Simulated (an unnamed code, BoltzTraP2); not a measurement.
# Band extrema and thermoelectric coefficients of PtBr2 (invented, rutile type), part 3 of 4

Wanted: the gap, valleys, effective masses and constant-relaxation-time transport of PtBr2 (invented, rutile type).

unnamed code; DFT LDA, scalar-relativistic, plane waves, PAW.

So far, gap on the ground-state mesh (eV): step 4 (relaxing the structure, k-mesh 6×6×10, smearing width 0.1 eV) 0.962; step 5 (relaxing the structure, k-mesh 4×4×8, smearing width 0.02 eV) 0.942; step 6 (tighter thresholds) 0.945. The relaxed cell has a = 6.759, c = 3.592 Å (conventional setting).

### Step 7. Band mesh and path

Transport needs the bands over the whole zone. They are solved at fixed density on 8×8×14 points, with empty bands.

File input.yaml:

```yaml
crystal:
  lattice:
    - [6.7591016295, 0.0, 0.0]
    - [0.0, 6.7591016295, 0.0]
    - [0.0, 0.0, 3.5922104408]
  atoms:
    - { symbol: Pt, position: [0.0, 0.0, 0.0] }
    - { symbol: Pt, position: [0.5, 0.5, 0.5] }
    - { symbol: Br, position: [0.3285139095, 0.3285139095, 0.0] }
    - { symbol: Br, position: [0.6714860905, 0.6714860905, 0.0] }
    - { symbol: Br, position: [0.8285139095, 0.1714860905, 0.5] }
    - { symbol: Br, position: [0.1714860905, 0.8285139095, 0.5] }
kpoints:
  mp_grid: { grid: [4, 4, 8] }
  band_path:
    path:
      - [[0.0, 0.0, 0.0], [0.0, 0.5, 0.0], [0.5, 0.5, 0.0], [0.0, 0.0, 0.0], [0.0, 0.0, 0.5], [0.0, 0.5, 0.5], [0.5, 0.5, 0.5], [0.0, 0.0, 0.5]]
      - [[0.0, 0.5, 0.0], [0.0, 0.5, 0.5]]
      - [[0.5, 0.5, 0.0], [0.5, 0.5, 0.5]]
    npoints: 8
hamiltonian:
  xc: lda
scf:
  occupations: { method: gaussian, width: 0.01 }
  n_extra_bands: 12
output:
  eigenvalues: true
  boltztrap: { nscf_kmesh: [8, 8, 14] }
checkpoint:
  read: start.run
  write: ck
  compress: false
  write_wavefunctions: false
  write_every: 100000
```

Started as:

```sh
$ dft run input.yaml --threads 4 --pin off --max-ram 9216MiB --backend cpu --events-out ev --progress --plain --runs-dir out
```

Numbers of over 12 decimals in the logs are rounded to 6 here.

Log:

```text
[...]
Crystal: 6 atoms, lattice volume = 164.112 Å³
Basis set: ecut = 420 eV, 3157 PW (Γ)
Bands: 44, of which v1, the nominal top of the filled ones, is band 32 counted from 1 (31 counted from 0)
Symmetry: 16 space group operations
[...]
k-points: 30 of 128
[...]
SCF iter   3: F=-35266.032792 eV  HF=-35266.032792 eV  |F-HF|=5.82e-11  |Δ(HF+E_count)|=  5.82e-11  Δρ=3.83e-7  dr2=1.03e-10  ethr=1.00e-12  ⟨swp⟩=1.0  Hψ=2760  notcnv=0
SCF 1 converged in 3 iterations: F = -35266.032792 eV  dr2 = 1.03e-10
[...]
NSCF: frozen V_eff on 75 k-points
[...]
SCF converged after 3 iterations
Free energy (F): -35266.032792 eV
[...]
Internal energy: -35266.032792 eV  (E = F + TS)
E sigma→0 (E₀):  -35266.032792 eV
Fermi energy:    6.567927 eV
[...]
--- Band table (eV; the first three rows and the last of 30) ---
  k-point 0: bands = [... 28 lower, 4.6935, 5.8056, 5.8768, 5.8977, 7.9510, 7.9510, 9.3637, 11.5416, ... 8 higher]
  k-point 1: bands = [... 28 lower, 5.0345, 5.6932, 5.7119, 6.0258, 7.4361, 7.4361, 9.8591, 11.8640, ... 8 higher]
  k-point 2: bands = [... 28 lower, 5.2815, 5.4295, 5.4416, 5.8947, 7.0404, 7.0404, 10.4585, 11.5249, ... 8 higher]
  k-point 29: bands = [... 28 lower, 5.4314, 5.4314, 5.7709, 5.7709, 7.4408, 7.4408, 9.8152, 9.8152, ... 8 higher]
```

Run time: 9.2 s. Hardware: 4 threads of Intel Xeon Platinum 8488C (Sapphire Rapids), shared host; peak memory 0.73 GiB; 35 s of CPU time.

Electronic bands along the path, in eV, zero at the Fermi level of the run; v1 is the highest filled band, c1 the lowest empty one:

| point | v4 | v3 | v2 | v1 | c1 | c2 | c3 | c4 |
| --- | --- | --- | --- | --- | --- | --- | --- | --- |
| Γ | -1.87 | -0.76 | -0.69 | -0.67 | 1.38 | 1.38 | 2.80 | 4.97 |
| halfway | -1.33 | -0.77 | -0.70 | -0.47 | 1.36 | 1.36 | 3.00 | 4.55 |
| X | -0.76 | -0.76 | -0.63 | -0.63 | 1.33 | 1.33 | 3.63 | 3.63 |
| halfway | -1.01 | -1.01 | -0.68 | -0.68 | 1.35 | 1.35 | 3.94 | 3.94 |
| M | -1.42 | -1.42 | -0.62 | -0.62 | 1.37 | 1.37 | 4.44 | 4.44 |
| halfway | -1.49 | -0.75 | -0.66 | -0.49 | 1.33 | 1.38 | 3.26 | 4.19 |
| Γ | -1.87 | -0.76 | -0.69 | -0.67 | 1.38 | 1.38 | 2.80 | 4.97 |
| halfway | -1.29 | -1.14 | -1.13 | -0.67 | 0.47 | 0.47 | 3.89 | 4.96 |
| Z | -1.24 | -1.24 | -0.67 | -0.67 | 0.84 | 0.84 | 3.49 | 3.49 |
| halfway | -1.41 | -1.41 | -0.67 | -0.67 | 1.17 | 1.17 | 3.71 | 3.71 |
| R | -1.56 | -1.56 | -0.68 | -0.68 | 1.53 | 1.53 | 3.96 | 3.96 |
| halfway | -1.37 | -1.37 | -0.73 | -0.73 | 1.22 | 1.22 | 3.45 | 3.45 |
| A | -1.14 | -1.14 | -0.80 | -0.80 | 0.87 | 0.87 | 3.25 | 3.25 |
| halfway | -1.57 | -1.18 | -0.73 | -0.68 | 0.86 | 1.50 | 3.50 | 3.70 |
| Z | -1.24 | -1.24 | -0.67 | -0.67 | 0.84 | 0.84 | 3.49 | 3.49 |
| jump to X | -0.76 | -0.76 | -0.63 | -0.63 | 1.33 | 1.33 | 3.63 | 3.63 |
| halfway | -1.31 | -1.31 | -1.20 | -1.20 | 0.81 | 0.81 | 4.41 | 4.41 |
| R | -1.56 | -1.56 | -0.68 | -0.68 | 1.53 | 1.53 | 3.96 | 3.96 |
| jump to M | -1.42 | -1.42 | -0.62 | -0.62 | 1.37 | 1.37 | 4.44 | 4.44 |
| halfway | -1.17 | -1.17 | -0.86 | -0.86 | 0.54 | 0.54 | 4.40 | 4.40 |
| A | -1.14 | -1.14 | -0.80 | -0.80 | 0.87 | 0.87 | 3.25 | 3.25 |

On this path the gap is indirect, 0.92 eV, with the valence top between Γ and X and the conduction bottom between Γ and Z. The least direct gap is 1.12 eV.

### Step 8. Search between mesh points

An extremum need not lie on a mesh point. Small steps around each candidate give slope and curvature, and a Newton step moves towards the true extremum.

input.yaml, the sections that differ from step 7:

```yaml
kpoints:
  mp_grid: { grid: [4, 4, 8] }
output:
  eigenvalues: true
  eigenstates:
    kpoints:
      - [0.0, 0.0, 0.285714286]
      - [0.0625, 0.0, 0.285714286]
      - [0.0, 0.0625, 0.285714286]
      - [0.0, 0.0, 0.318930705]
      - [0.044194174, 0.044194174, 0.285714286]
      - [0.044194174, -0.044194174, 0.285714286]
      - [0.044194174, 0.0, 0.309201841]
      - [0.044194174, 0.0, 0.262226731]
      [... 30 more points cut here ...]
# crystal, hamiltonian, scf, checkpoint: as in step 7
```

Log:

```text
[...]
Crystal: 6 atoms, lattice volume = 164.112 Å³
Basis set: ecut = 420 eV, 3157 PW (Γ)
Bands: 44, of which v1, the nominal top of the filled ones, is band 32 counted from 1 (31 counted from 0)
Symmetry: 16 space group operations
[...]
k-points: 30 of 128
[...]
SCF iter   3: F=-35266.032792 eV  HF=-35266.032792 eV  |F-HF|=5.82e-11  |Δ(HF+E_count)|=  5.82e-11  Δρ=3.83e-7  dr2=1.03e-10  ethr=1.00e-12  ⟨swp⟩=1.0  Hψ=2760  notcnv=0
SCF 1 converged in 3 iterations: F = -35266.032792 eV  dr2 = 1.03e-10
[...]
SCF converged after 3 iterations
Free energy (F): -35266.032792 eV
[...]
Internal energy: -35266.032792 eV  (E = F + TS)
E sigma→0 (E₀):  -35266.032792 eV
Fermi energy:    6.567927 eV
[...]
--- Band table (eV; the first three rows and the last of 30) ---
  k-point 0: bands = [... 28 lower, 4.6935, 5.8056, 5.8768, 5.8977, 7.9510, 7.9510, 9.3637, 11.5416, ... 8 higher]
  k-point 1: bands = [... 28 lower, 5.0345, 5.6932, 5.7119, 6.0258, 7.4361, 7.4361, 9.8591, 11.8640, ... 8 higher]
  k-point 2: bands = [... 28 lower, 5.2815, 5.4295, 5.4416, 5.8947, 7.0404, 7.0404, 10.4585, 11.5249, ... 8 higher]
  k-point 29: bands = [... 28 lower, 5.4314, 5.4314, 5.7709, 5.7709, 7.4408, 7.4408, 9.8152, 9.8152, ... 8 higher]
```

The job ended after 3.5 s (4 threads; peak memory 0.57 GiB; 13 s of CPU time).

### Step 9. Search between mesh points

input.yaml, the sections that differ from step 8:

```yaml
output:
  eigenvalues: true
  eigenstates:
    kpoints:
      - [0.0, 0.0, 0.247747499]
      - [0.020833333, 0.0, 0.247747499]
      - [0.0, 0.020833333, 0.247747499]
      - [0.0, 0.0, 0.258819639]
      - [0.014731391, 0.014731391, 0.247747499]
      - [0.014731391, -0.014731391, 0.247747499]
      - [0.014731391, 0.0, 0.255576684]
      - [0.014731391, 0.0, 0.239918314]
      [... 30 more points cut here ...]
# crystal, kpoints, hamiltonian, scf, checkpoint: as in step 8
```

Log:

```text
[...]
Crystal: 6 atoms, lattice volume = 164.112 Å³
Basis set: ecut = 420 eV, 3157 PW (Γ)
Bands: 44, of which v1, the nominal top of the filled ones, is band 32 counted from 1 (31 counted from 0)
Symmetry: 16 space group operations
[...]
k-points: 30 of 128
[...]
--- Band table (eV; the first three rows and the last of 30) ---
  k-point 0: bands = [... 28 lower, 4.6935, 5.8056, 5.8768, 5.8977, 7.9510, 7.9510, 9.3637, 11.5416, ... 8 higher]
  k-point 1: bands = [... 28 lower, 5.0345, 5.6932, 5.7119, 6.0258, 7.4361, 7.4361, 9.8591, 11.8640, ... 8 higher]
  k-point 2: bands = [... 28 lower, 5.2815, 5.4295, 5.4416, 5.8947, 7.0404, 7.0404, 10.4585, 11.5249, ... 8 higher]
  k-point 29: bands = [... 28 lower, 5.4314, 5.4314, 5.7709, 5.7709, 7.4408, 7.4408, 9.8152, 9.8152, ... 8 higher]
[key lines of the parts left out:]
SCF converged after 3 iterations
Free energy (F): -35266.032792 eV
Fermi energy:    6.567927 eV
```

It took 3.6 s on 4 threads; peak memory 0.58 GiB.

### Step 10. Effective masses

Central differences along 13 directions give the curvature at each extremum. Two step lengths are used, which the caption names.

input.yaml, the sections that differ from step 9:

```yaml
output:
  eigenvalues: true
  eigenstates:
    kpoints:
      - [0.0, 0.0, 0.251409873]
      - [0.008605955, 0.0, 0.251409873]
      - [0.0, 0.008605955, 0.251409873]
      - [0.0, 0.0, 0.255983618]
      - [0.006085329, 0.006085329, 0.251409873]
      - [0.006085329, -0.006085329, 0.251409873]
      - [0.006085329, 0.0, 0.254643999]
      - [0.006085329, 0.0, 0.248175748]
      [... 151 more points cut here ...]
# crystal, kpoints, hamiltonian, scf, checkpoint: as in step 9
```

Log:

```text
[...]
Crystal: 6 atoms, lattice volume = 164.112 Å³
Basis set: ecut = 420 eV, 3157 PW (Γ)
Bands: 44, of which v1, the nominal top of the filled ones, is band 32 counted from 1 (31 counted from 0)
Symmetry: 16 space group operations
[...]
k-points: 30 of 128
[...]
SCF iter   3: F=-35266.032792 eV  HF=-35266.032792 eV  |F-HF|=5.82e-11  |Δ(HF+E_count)|=  5.82e-11  Δρ=3.83e-7  dr2=1.03e-10  ethr=1.00e-12  ⟨swp⟩=1.0  Hψ=2760  notcnv=0
SCF 1 converged in 3 iterations: F = -35266.032792 eV  dr2 = 1.03e-10
[...]
SCF converged after 3 iterations
Free energy (F): -35266.032792 eV
[...]
Internal energy: -35266.032792 eV  (E = F + TS)
E sigma→0 (E₀):  -35266.032792 eV
Fermi energy:    6.567927 eV
[...]
--- Band table (eV; the first three rows and the last of 30) ---
  k-point 0: bands = [... 28 lower, 4.6935, 5.8056, 5.8768, 5.8977, 7.9510, 7.9510, 9.3637, 11.5416, ... 8 higher]
  k-point 1: bands = [... 28 lower, 5.0345, 5.6932, 5.7119, 6.0258, 7.4361, 7.4361, 9.8591, 11.8640, ... 8 higher]
  k-point 2: bands = [... 28 lower, 5.2815, 5.4295, 5.4416, 5.8947, 7.0404, 7.0404, 10.4585, 11.5249, ... 8 higher]
  k-point 29: bands = [... 28 lower, 5.4314, 5.4314, 5.7709, 5.7709, 7.4408, 7.4408, 9.8152, 9.8152, ... 8 higher]
```

It took 8.9 s on 4 threads; peak memory 0.85 GiB.

Numbers from this step:

| Property | Result |
| --- | --- |
| gap | 0.9189 eV |
| least direct gap at the extrema | 1.15 eV |

Principal masses from central differences at 0.008 and 0.03 1/Å; none where several bands meet, where no mass tensor could be fitted or where the gap at the point is too small for a parabola. Band extrema:

| band | point | k1 | k2 | k3 | valleys in the zone | degeneracy | E - E_VBM (eV) | direct gap there (eV) | m1 (m_e) | m2 (m_e) | m3 (m_e) | DOS mass of one valley (m_e) | conductivity mass (m_e) | non-parabolicity (1/eV) |
| --- | --- | --- | --- | --- | --- | --- | --- | --- | --- | --- | --- | --- | --- | --- |
| conduction | Γ-Z 0.50 | 0 | 0 | 0.2514 | 2 | 2 | 0.9189 | 1.15 | - | - | - | - | - | - |
| valence | (0.06,0.31,0) | 0.0634 | 0.3055 | 0 | 8 | 1 | 0 | 1.79 | 0.484 | 1.84 | 28.5 | 2.94 | 1.14 | - |
| valence | M | -0.5 | -0.5 | 0 | 1 | 2 | -0.1743 | 1.988 | - | - | - | - | - | - |

Cartesian directions of the cell. Directional masses, by row:

| band | point | branch from the edge | offset from the edge (eV) | m along 100 (m_e) | m along 010 (m_e) | m along 001 (m_e) | m along 110 (m_e) | m along 101 (m_e) | m along 011 (m_e) | m along 111 (m_e) |
| --- | --- | --- | --- | --- | --- | --- | --- | --- | --- | --- |
| conduction | Γ-Z 0.50 | 1 | 0 | 1.96 | 1.96 | 0.512 | 7.57 | 0.813 | 0.813 | 1.35 |
| conduction | Γ-Z 0.50 | 2 | 0 | 0.514 | 0.514 | 0.512 | 0.43 | 0.513 | 0.513 | 0.455 |
| valence | (0.06,0.31,0) | 1 | 0 | 2.88 | 0.57 | 1.82 | 0.559 | 2.24 | 0.875 | 0.732 |
| valence | M | 1 | 0 | 2.8 | 2.8 | 1.26 | 7.69 | 1.73 | 1.73 | 2.84 |
| valence | M | 2 | 0 | 2.8 | 2.8 | 1.26 | 1.71 | 1.73 | 1.73 | 1.53 |

The refined gap is 0.919 eV, 26 meV under the value on the ground-state mesh, which misses an extremum. Spin–orbit coupling is left out, and with these heavy atoms it can move the edges and change the masses.

(Continued in part 4 of 4.)

[Launcher and loader lines and one remark on files are left out of these logs.]

[Logs are printed without paths, hosts, clocks, repeated set-up lines and the standing remarks that a program may print on its own settings, such as how far it seeks lower states.]

[Hosts, paths, dates, database ids (printed as entryN), source tags and the programs' standing remarks are cut or masked in the printed files.]
